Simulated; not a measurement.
# linear Nb chain under tension and compression

Aim: how do moment and conductance of the linear Nb chain follow its length?

Method: DFT RPBE, plane waves, PAW; relaxation of a chain's period, in the first sound run; inputs show where later runs differ.

## Step 1: The structure

The cell holds 1 atom: 1 Nb. Its edges and angles: a = 7.500 Å, b = 7.500 Å, c = 3.050 Å, α = 90.0°, β = 90.0°, γ = 90.0°. Vacuum lies along a and b. The structure's axis is c.

Structure file:

```cif
data_structure
_symmetry_space_group_name_H-M 'P 1'
_symmetry_Int_Tables_number 1
_cell_length_a 7.5000
_cell_length_b 7.5000
_cell_length_c 3.0504
_cell_angle_alpha 90.000
_cell_angle_beta 90.000
_cell_angle_gamma 90.000
_cell_volume 171.58
loop_
_atom_site_label
_atom_site_type_symbol
_atom_site_fract_x
_atom_site_fract_y
_atom_site_fract_z
_atom_site_occupancy
Nb1 Nb 0.50000 0.50000 0.00000 1
```

## Step 2: Relaxing the period

Band widths follow the bond lengths, so the chain is relaxed first. The atoms and the third cell vector are free; the box across stays fixed as vacuum. Moments are seeded so that a magnetic state can form if it lies lower. A Fermi-Dirac smearing is set since the result may be a metal. The pressure printed is a third of the stress's trace over the whole box, vacuum included; only the stress along the axis is relaxed.

The input, input.yaml:

```yaml
crystal:
  lattice:
    - [7.5, 0.0, 0.0]
    - [0.0, 7.5, 0.0]
    - [0.0, 0.0, 3.0504]
  atoms:
    - { symbol: Nb, position: [0.5, 0.5, 0.0], spin: 2.0 }
magnetization:
  spin_polarized: true
kpoints:
  mp_grid: { grid: [1, 1, 27] }
scf:
  occupations: { method: fermi_dirac, width: 0.05 }
hamiltonian:
  xc: rpbe
relax:
  cell: { fix: [a, b, alpha, beta, gamma] }
  max_steps: 60
```

Command:

```bash
> dft run input.yaml --threads 4 --pin off --max-ram 8192MiB --backend cpu --events-out ev --progress --plain --runs-dir out
```

Numbers of over 12 decimals in the logs are rounded to 6 here.

What it wrote:

```text
Engine: dft, aarch64-unknown-linux-gnu
Pseudopotentials: kind: paw
Pseudopotential: Nb, paw, valence charge 13, recommended cutoff 420 eV (normal), Nb.paw
Functional definition: RPBE
  parameter kappa = 0.804
  parameter beta = 0.066725
  exchange = rpbe_x(kappa = kappa, mu = beta*pi^2/3)
  correlation = pbe_c(beta = beta)
Crystal: 1 atoms, lattice volume = 171.585 Å³
Basis set: ecut = 420 eV, 3363 PW (Γ), exchange–correlation on 108×108×48 points (8 copies of the dense FFT grid, shifted against one another)
Bands: 12, of which v1, the nominal top of the filled ones, is band 7 counted from 1 (6 counted from 0)
Symmetry: 16 space group operations
Space group: P4/mmm (ITA 123), of the structure as read, at distance tolerance 5.6e-5 Å
Magnetic group: BNS 123.339 (UNI 999), of the structure as read, at distance tolerance 5.6e-5 Å
k-points: 14 of 27
Non-local potential: Nb, projectors of the file, l = 0: 3, l = 1: 2, l = 2: 2, l = 3: 1
PAW form: soft (Blöchl's): semilocal exchange-correlation on the pseudo side does not see the compensation charge
PAW frozen core: Nb, regenerated for the run's functional, and the local potential with it (the file was generated under x = pbe(κ = 0.804, μ = 0.219515), c = pbe(β = 0.066725))
PAW one-centre angular grid: Nb, 590 points (default); XC on 64 Gauss nodes
Initial density: superposition of atomic densities (neutral atoms: chi_scale 0, normalization atom)
Starting moments: Σ|m| = 2 μB on 1 of 1 site
Initial wavefunctions: pseudopotential atomic-orbital guess
Functional: x = rpbe, c = pbe(β = 0.066725)
SCF iter   1: F=—  HF=-4553.946149 eV  |F-HF|=—  |Δ(HF+E_count)|=         —  Δρ=1.11e-2 (↑6.79e-3 ↓1.11e-2)  dr2=7.03e-1  dr2_m=3.20e-2  M=2.413 μB ∫|m|=2.413 μB  β_m=0.30  ethr=3.10e-3  ⟨swp⟩=5.0  Hψ=1741  notcnv=0
Mixer restart at iter 1: flushing history
preconditioner: auto → LDOS  [metal: Δε(μ)=0.026 eV  Ē_g=2.937 eV  σ=0.050 eV  W_gap=0.13  n_scr=12 (ndim 8)  ℏωp=6.3 eV  f_vac=0.568  D(μ)=5.03/eV (n_scr^D=30)]
spin=Collinear: LDOS preconditioning applied to the charge; magnetization (m = ρ↑ − ρ↓) channel mixes plain (no charge-response kernel on spin).
SCF iter   2: F=—  HF=-4553.919590 eV  |F-HF|=—  |Δ(HF+E_count)|=   2.66e-2  Δρ=8.65e-3 (↑4.92e-3 ↓8.65e-3)  dr2=3.46e-1  dr2_m=2.82e-2  M=2.532 μB ∫|m|=2.532 μB  β_m=0.64  ethr=3.10e-3  ⟨swp⟩=2.0  Hψ=680  notcnv=0  defer=5
SCF iter   3: F=—  HF=-4554.023382 eV  |F-HF|=—  |Δ(HF+E_count)|=   1.04e-1  Δρ=4.25e-3 (↑4.25e-3 ↓2.92e-3)  dr2=2.28e-2  dr2_m=1.32e-2  M=2.909 μB ∫|m|=2.909 μB  β_m=0.82  ethr=2.66e-3  ⟨swp⟩=2.6  Hψ=598  notcnv=0  defer=5
SCF iter   4: F=—  HF=-4554.277131 eV  |F-HF|=—  |Δ(HF+E_count)|=         —  Δρ=1.07e-2 (↑1.07e-2 ↓1.04e-2)  dr2=6.68e-2  dr2_m=1.56e-1  M=3.954 μB ∫|m|=3.954 μB  β_m=0.82  ethr=1.75e-4  ⟨swp⟩=2.8  Hψ=731  notcnv=0  defer=5
Mixer restart at iter 4: flushing history
SCF iter   5: F=—  HF=-4554.285800 eV  |F-HF|=—  |Δ(HF+E_count)|=   8.67e-3  Δρ=2.79e-3 (↑2.79e-3 ↓2.14e-3)  dr2=1.44e-2  dr2_m=7.76e-3  M=4.029 μB ∫|m|=4.029 μB  β_m=0.91  ethr=1.75e-4  ⟨swp⟩=2.4  Hψ=703  notcnv=0  defer=7
SCF iter   6: F=—  HF=-4554.303071 eV  |F-HF|=—  |Δ(HF+E_count)|=   1.73e-2  Δρ=8.37e-4 (↑8.37e-4 ↓4.20e-4)  dr2=1.15e-3  dr2_m=3.35e-4  M=4.039 μB ∫|m|=4.039 μB  β_m=0.88  ethr=1.11e-4  ⟨swp⟩=2.6  Hψ=724  notcnv=0  defer=11
SCF iter   7: F=—  HF=-4554.303542 eV  |F-HF|=—  |Δ(HF+E_count)|=   4.71e-4  Δρ=1.83e-4 (↑1.43e-4 ↓1.83e-4)  dr2=1.09e-4  dr2_m=2.37e-5  M=4.040 μB ∫|m|=4.040 μB  β_m=0.91  ethr=8.86e-6  ⟨swp⟩=2.0  Hψ=690  notcnv=0  defer=11
SCF iter   8: F=—  HF=-4554.303605 eV  |F-HF|=—  |Δ(HF+E_count)|=   6.28e-5  Δρ=6.46e-5 (↑4.28e-5 ↓6.46e-5)  dr2=1.73e-5  dr2_m=2.69e-6  M=4.041 μB ∫|m|=4.041 μB  β_m=0.95  ethr=8.41e-7  ⟨swp⟩=2.2  Hψ=542  notcnv=0  defer=11
SCF iter   9: F=—  HF=-4554.303625 eV  |F-HF|=—  |Δ(HF+E_count)|=   2.06e-5  Δρ=1.66e-5 (↑1.66e-5 ↓8.91e-6)  dr2=7.99e-7  dr2_m=1.30e-7  M=4.041 μB ∫|m|=4.041 μB  β_m=0.97  ethr=1.33e-7  ⟨swp⟩=2.4  Hψ=519  notcnv=0  defer=11
SCF iter  10: F=—  HF=-4554.303626 eV  |F-HF|=—  |Δ(HF+E_count)|=   1.00e-6  Δρ=7.71e-6 (↑7.71e-6 ↓1.67e-6)  dr2=4.50e-8  dr2_m=2.62e-8  M=4.041 μB ∫|m|=4.041 μB  β_m=0.99  ethr=6.15e-9  ⟨swp⟩=2.4  Hψ=492  notcnv=0  defer=11
SCF iter  11: F=—  HF=-4554.303626 eV  |F-HF|=—  |Δ(HF+E_count)|=   1.75e-7  Δρ=4.32e-6 (↑4.32e-6 ↓4.72e-7)  dr2=1.10e-8  dr2_m=7.96e-9  M=4.042 μB ∫|m|=4.042 μB  β_m=0.99  ethr=3.46e-10  ⟨swp⟩=2.6  Hψ=1136  notcnv=0
SCF iter  12: F=-4554.303626 eV  HF=-4554.303627 eV  |F-HF|=8.63e-8  |Δ(HF+E_count)|=   7.43e-8  Δρ=1.37e-6 (↑1.37e-6 ↓3.55e-7)  dr2=2.38e-9  dr2_m=8.09e-10  M=4.042 μB ∫|m|=4.042 μB  ethr=8.50e-11  ⟨swp⟩=4.2  Hψ=905  notcnv=0
SCF 1 converged in 12 iterations: F = -4554.303626 eV  dr2 = 2.38e-9
  greatest PAW one-centre occupation: 0.998 electrons in one spin orbital (limit 2), on the Nb atom at site 0 (counted from 0), in its partial waves of l = 0
relax step   1: F+E_penalty+E_count = -4554.30362645 eV  Δ(F+E_penalty+E_count) = +0.000e0 eV  max|allowed force component| = 0.000e0 eV/Å  Δτ_max = 0.0000 Å  P = -0.818 GPa  Ω = 171.585 Å³  fix = [a, b, alpha, beta, gamma]  reactions: a -0.224, b -0.224 GPa  (12 SCF iters, dr2 threshold 1.00e-7 eV, accepted)
Crystal: 1 atoms, lattice volume = 165.831 Å³
Basis set: ecut = 420 eV, 3265 PW (Γ), exchange–correlation on 108×108×48 points (8 copies of the dense FFT grid, shifted against one another)
Initial density: handed on by an earlier stage of this run
Starting moments: Σ|m| = 2 μB on 1 of 1 site; this step starts from the density that it was given
Initial wavefunctions: those handed on with the density
iter 1 solved again at ethr=1.22e-5 eV; its pass at ethr=3.10e-3 eV (dr2=1.59e-3 eV) is discarded
SCF iter   1: F=—  HF=-4554.357861 eV  |F-HF|=—  |Δ(HF+E_count)|=         —  Δρ=1.06e-3 (↑1.06e-3 ↓8.34e-4)  dr2=1.96e-3  dr2_m=1.03e-3  M=4.029 μB ∫|m|=4.029 μB  β_m=0.65  ethr=1.22e-5  ⟨swp⟩=2.6  Hψ=2555  notcnv=0
preconditioner: auto → LDOS  [metal: Δε(μ)=0.028 eV  Ē_g=3.557 eV  σ=0.050 eV  W_gap=0.14  n_scr=8 (ndim 8)  ℏωp=6.4 eV  f_vac=0.593  D(μ)=3.29/eV (n_scr^D=20)]
spin=Collinear: LDOS preconditioning applied to the charge; magnetization (m = ρ↑ − ρ↓) channel mixes plain (no charge-response kernel on spin).
SCF iter   2: F=—  HF=-4554.361382 eV  |F-HF|=—  |Δ(HF+E_count)|=   3.52e-3  Δρ=5.94e-4 (↑5.94e-4 ↓3.21e-4)  dr2=6.03e-4  dr2_m=2.31e-4  M=4.036 μB ∫|m|=4.036 μB  β_m=0.62  ethr=1.22e-5  ⟨swp⟩=2.5  Hψ=612  notcnv=0
[...]
relax step   5: F+E_penalty+E_count = -4554.97625135 eV  Δ(F+E_penalty+E_count) = -2.218e-1 eV  max|allowed force component| = 0.000e0 eV/Å  Δτ_max = 0.0000 Å  P = -1.325 GPa  Ω = 141.192 Å³  energy of the carried Pulay correction = +8.464e-4 eV  fix = [a, b, alpha, beta, gamma]  reactions: a -0.317, b -0.317 GPa  (9 SCF iters, dr2 threshold 1.00e-7 eV, accepted)
relax step   6: F+E_penalty+E_count = -4555.06892526 eV  Δ(F+E_penalty+E_count) = -9.267e-2 eV  max|allowed force component| = 0.000e0 eV/Å  Δτ_max = 0.0000 Å  P = -0.165 GPa  Ω = 132.827 Å³  energy of the carried Pulay correction = +1.100e-3 eV  fix = [a, b, alpha, beta, gamma]  reactions: a -0.346, b -0.346 GPa  (13 SCF iters, dr2 threshold 1.00e-7 eV, accepted)
relax step   7: F+E_penalty+E_count = -4555.06947616 eV  Δ(F+E_penalty+E_count) = -5.509e-4 eV  max|allowed force component| = 0.000e0 eV/Å  Δτ_max = 0.0000 Å  P = -0.166 GPa  Ω = 133.290 Å³  energy of the carried Pulay correction = +1.086e-3 eV  fix = [a, b, alpha, beta, gamma]  reactions: a -0.334, b -0.334 GPa  (14 SCF iters, dr2 threshold 9.57e-8 eV, accepted)
relax step   8: F+E_penalty+E_count = -4555.05540124 eV  Δ(F+E_penalty+E_count) = +1.407e-2 eV  max|allowed force component| = 0.000e0 eV/Å  Δτ_max = 0.0000 Å  P = -0.759 GPa  Ω = 136.430 Å³  energy of the carried Pulay correction = +9.896e-4 eV  fix = [a, b, alpha, beta, gamma]  (7 SCF iters, dr2 threshold 7.27e-8 eV, rejected (line search))
relax step   9: F+E_penalty+E_count = -4555.06962991 eV  Δ(F+E_penalty+E_count) = -1.537e-4 eV  max|allowed force component| = 0.000e0 eV/Å  Δτ_max = 0.0000 Å  P = -0.250 GPa  Ω = 133.827 Å³  energy of the carried Pulay correction = +1.069e-3 eV  fix = [a, b, alpha, beta, gamma]  reactions: a -0.330, b -0.330 GPa  (11 SCF iters, accepted)
relax step  10: F+E_penalty+E_count = -4555.06967959 eV  Δ(F+E_penalty+E_count) = -4.969e-5 eV  max|allowed force component| = 0.000e0 eV/Å  Δτ_max = 0.0000 Å  P = -0.217 GPa  Ω = 133.642 Å³  energy of the carried Pulay correction = +1.075e-3 eV  fix = [a, b, alpha, beta, gamma]  reactions: a -0.331, b -0.331 GPa  (8 SCF iters, dr2 threshold 2.01e-8 eV, accepted)
Basis set: ecut = 420 eV, 2599 PW (Γ), exchange–correlation on 108×108×32 points (8 copies of the dense FFT grid, shifted against one another)
Initial wavefunctions: pseudopotential atomic-orbital guess (no wavefunctions were taken with the density)
iter 1 solved again at ethr=9.22e-8 eV; its pass at ethr=3.10e-3 eV (dr2=1.20e-5 eV) is discarded
SCF iter   1: F=—  HF=-4555.069222 eV  |F-HF|=—  |Δ(HF+E_count)|=         —  Δρ=5.15e-5 (↑5.15e-5 ↓5.03e-5)  dr2=1.85e-6  dr2_m=3.39e-8  M=1.331 μB ∫|m|=1.332 μB  β_m=0.65  ethr=9.22e-8  ⟨swp⟩=3.9  Hψ=3073  notcnv=0
preconditioner: auto → LDOS  [metal: Δε(μ)=0.128 eV  Ē_g=4.464 eV  σ=0.050 eV  W_gap=0.44  n_scr=8 (ndim 8)  ℏωp=7.2 eV  f_vac=0.590  D(μ)=2.19/eV (n_scr^D=12)]
spin=Collinear: LDOS preconditioning applied to the charge; magnetization (m = ρ↑ − ρ↓) channel mixes plain (no charge-response kernel on spin).
SCF iter   2: F=—  HF=-4555.069226 eV  |F-HF|=—  |Δ(HF+E_count)|=   3.38e-6  Δρ=1.81e-5 (↑1.81e-5 ↓1.80e-5)  dr2=2.29e-7  dr2_m=5.06e-9  M=1.331 μB ∫|m|=1.332 μB  β_m=0.62  ethr=1.42e-8  ⟨swp⟩=2.4  Hψ=513  notcnv=0
SCF iter   3: F=—  HF=-4555.069226 eV  |F-HF|=—  |Δ(HF+E_count)|=   5.41e-7  Δρ=3.14e-6 (↑2.87e-6 ↓3.14e-6)  dr2=8.24e-9  dr2_m=3.43e-9  M=1.331 μB ∫|m|=1.331 μB  β_m=0.79  ethr=1.76e-9  ⟨swp⟩=2.3  Hψ=509  notcnv=0
SCF iter   4: F=—  HF=-4555.069226 eV  |F-HF|=—  |Δ(HF+E_count)|=   4.78e-8  Δρ=1.28e-6 (↑1.28e-6 ↓9.00e-7)  dr2=1.50e-9  dr2_m=1.12e-9  M=1.331 μB ∫|m|=1.331 μB  β_m=0.89  ethr=6.34e-11  ⟨swp⟩=2.0  Hψ=498  notcnv=0
SCF iter   5: F=—  HF=-4555.069226 eV  |F-HF|=—  |Δ(HF+E_count)|=   1.98e-9  Δρ=8.08e-7 (↑5.98e-7 ↓8.08e-7)  dr2=6.94e-10  dr2_m=4.50e-10  M=1.331 μB ∫|m|=1.331 μB  β_m=0.79  ethr=1.15e-11  ⟨swp⟩=2.0  Hψ=528  notcnv=0
SCF iter   6: F=—  HF=-4555.069226 eV  |F-HF|=—  |Δ(HF+E_count)|=   5.89e-8  Δρ=5.35e-7 (↑4.01e-7 ↓5.35e-7)  dr2=1.71e-10  dr2_m=2.39e-10  M=1.331 μB ∫|m|=1.331 μB  β_m=0.89  ethr=5.34e-12  ⟨swp⟩=2.2  Hψ=488  notcnv=0
SCF iter   7: F=—  HF=-4555.069226 eV  |F-HF|=—  |Δ(HF+E_count)|=  5.58e-10  Δρ=1.09e-7 (↑7.97e-8 ↓1.09e-7)  dr2=6.13e-12  dr2_m=6.73e-12  M=1.331 μB ∫|m|=1.331 μB  β_m=0.90  ethr=1.32e-12  ⟨swp⟩=2.5  Hψ=571  notcnv=0
SCF iter   8: F=-4555.069226 eV  HF=-4555.069226 eV  |F-HF|=0.00e0  |Δ(HF+E_count)|=  4.00e-11  Δρ=8.05e-8 (↑2.45e-8 ↓8.05e-8)  dr2=9.26e-12  dr2_m=2.38e-12  M=1.331 μB ∫|m|=1.331 μB  ethr=1.00e-12  ⟨swp⟩=4.5  Hψ=1288  notcnv=0
SCF 11 converged in 8 iterations: F = -4555.069226 eV  dr2 = 9.26e-12
relax step  11: F+E_penalty+E_count = -4555.06922604 eV  Δ(F+E_penalty+E_count) = +4.536e-4 eV  max|allowed force component| = 0.000e0 eV/Å  Δτ_max = 0.0000 Å  P = -0.218 GPa  Ω = 133.642 Å³  fix = [a, b, alpha, beta, gamma]  reactions: a -0.332, b -0.332 GPa  stress off target by 8.95e-3 GPa on what of the cell is left free  SCF on the basis re-selected at this cell (its energy is not comparable with the rows above)  (8 SCF iters)
basis re-selected at this cell: Δ(F+E_penalty+E_count) = +4.536e-4 eV, ΔP = -0.001 GPa vs the last step (what re-selecting the basis moved, of the pressure what is left beyond the Pulay correction that the steps carried, after the strain that the cell walked since its last selection, with what the two solves' SCF thresholds leave and, on support functions, any second-order correction that the steps lacked; it is no measure of the basis error at this ecutwfc). The dense FFT grid was sized anew with the basis: this SCF ran on 54×54×16 points, the steps before it on 54×54×24, so part of this shift can come from that change (see relax.cell in the input reference). [rest of the remark cut]
SCF converged after 8 iterations
Magnetization: 1.3310 μB (7.1655 up, 5.8345 down)
Absolute magnetization: 1.3312 μB (∫|ρ↑−ρ↓|, with the PAW one-centre terms)
Spin contamination: 0.0016 ħ² per cell (⟨S²⟩ above its minimum at these occupations)
Per-site moments (μB) at R_I (Å): [(0.618085, 0.980040)]
Free energy (F): -4555.069226 eV
Harris-Foulkes:  -4555.069226 eV  (|F-HF|=0.00e0)
Internal energy: -4555.050780 eV  (E = F + TS)
E sigma→0 (E₀):  -4555.060003 eV
Entropy (-TS):   -0.018446 eV (-18.446 meV/atom)
Fermi energy:    -0.757810 eV
--- Per-component energies (eV) ---
  E_band       = -312.166946
  E_kinetic    = 393.542247
  E_local      = -2557.088763  (includes V_loc(G=0)·N_el)
  E_nonlocal   = 124.097275
  E_hartree    = 1021.951393
  E_xc         = -172.304336
  E_vxc        = -207.982360  (∫ρ·V_xc dr)
  E_paw        = -3081.520882  (= ΣΔE_a)
  E_vpaw       = -108.638267  (= ΣTr[D̂ρ^β])
  E_aug_tail   = 0.000008  (compensation charges beyond the density's cutoff)
  E_ewald      = -283.641793
  E_core_change = -0.085928  (= ΣΔE_core)
  E_smearing   = -0.018446  (= −TS)
  E_closure    = 0.000000  (closes the sum)
  Σ components = -4555.069226   (vs F -4555.069226, Δ=0.00e0)
--- Forces (eV/Å), atoms counted from 1 ---
  atom   1  Nb     0.00000000    -0.00000000     0.00000000
  max |Σ_I F_I| component: 1.26e-29 eV/Å
--- Stress (GPa, compression-positive) ---
       -0.331576       0.000000       0.000000
        0.000000      -0.331576       0.000000
        0.000000       0.000000       0.008954
  P = ⅓ Tr σ = -0.2181 GPa (-2.181 kbar)
--- Relaxed structure (10 steps of the walk, 9 accepted, 1 SCFs on fresh bases) ---
  F+E_penalty+E_count = -4555.06922604 eV   max|allowed force component| = 0.000e0 eV/Å   (the final SCF, on the basis selected at the relaxed cell)
  cell:  # Å, volume = 133.6418 Å³
    - [7.5, 0.0, 0.0]
    - [0.0, 7.5, 0.0]
    - [0.0, 0.0, 2.375853]
  atoms:
    - { symbol: Nb, position: [0.5, 0.5, 0.0] }
```

Run time: 17 s. Hardware: 4 threads of Arm Neoverse V1, shared host; peak memory 0.43 GiB.

Step by step:

```csv
step,energy less that of the first step (eV),largest force component (eV/Å),pressure (GPa),volume (Å³)
1,0.0000,0.0000,-0.82,171.58
2,-0.0580,0.0000,-0.54,165.83
3,-0.1881,0.0000,-1.68,157.92
4,-0.4508,0.0000,-1.87,149.56
5,-0.6726,0.0000,-1.32,141.19
6,-0.7653,0.0000,-0.17,132.83
7,-0.7658,0.0000,-0.17,133.29
8,-0.7518,0.0000,-0.76,136.43
9,-0.7660,0.0000,-0.25,133.83
10,-0.7661,0.0000,-0.22,133.64
11*,-0.7656,0.0000,-0.22,133.64
```

Relaxation steps marked * repeat the geometry before them on a plane-wave basis chosen anew for their cell, so energy and pressure can jump there. Relaxation step 8 was tried and not accepted.

```csv
cell as run,before,after,change
c (Å),3.050,2.376,-22.1 %
```

Final coordinates:

```cif
data_structure
_symmetry_space_group_name_H-M 'P 1'
_symmetry_Int_Tables_number 1
_cell_length_a 7.5000
_cell_length_b 7.5000
_cell_length_c 2.3759
_cell_angle_alpha 90.000
_cell_angle_beta 90.000
_cell_angle_gamma 90.000
_cell_volume 133.64
loop_
_atom_site_label
_atom_site_type_symbol
_atom_site_fract_x
_atom_site_fract_y
_atom_site_fract_z
_atom_site_occupancy
Nb1 Nb 0.50000 0.50000 0.00000 1
```

This step gave:

```yaml
energy_at_zero_smearing: -4555.0600 eV
total_moment: 1.331 μB
absolute_moment: 1.331 μB
cell_length_along_the_wire: 2.376 Å
```

Site moment by atom:

```csv
atom,site moment (μB)
Nb1,0.618
```

The cell's length comes to 2.376 Å with an absolute moment of 1.33 μB a cell. That is -22 % against the start, more than a small adjustment.

The cell shrank by 22.1 % in its periodic edges.

(Continued in part 2 of 3.)

[Logs are printed without paths, hosts, clocks, repeated set-up lines and the standing remarks that a program may print on its own settings, such as how far it seeks lower states.]

[Hosts, paths, dates, database ids (printed as entryN), source tags and the programs' standing remarks are cut or masked in the printed files.]
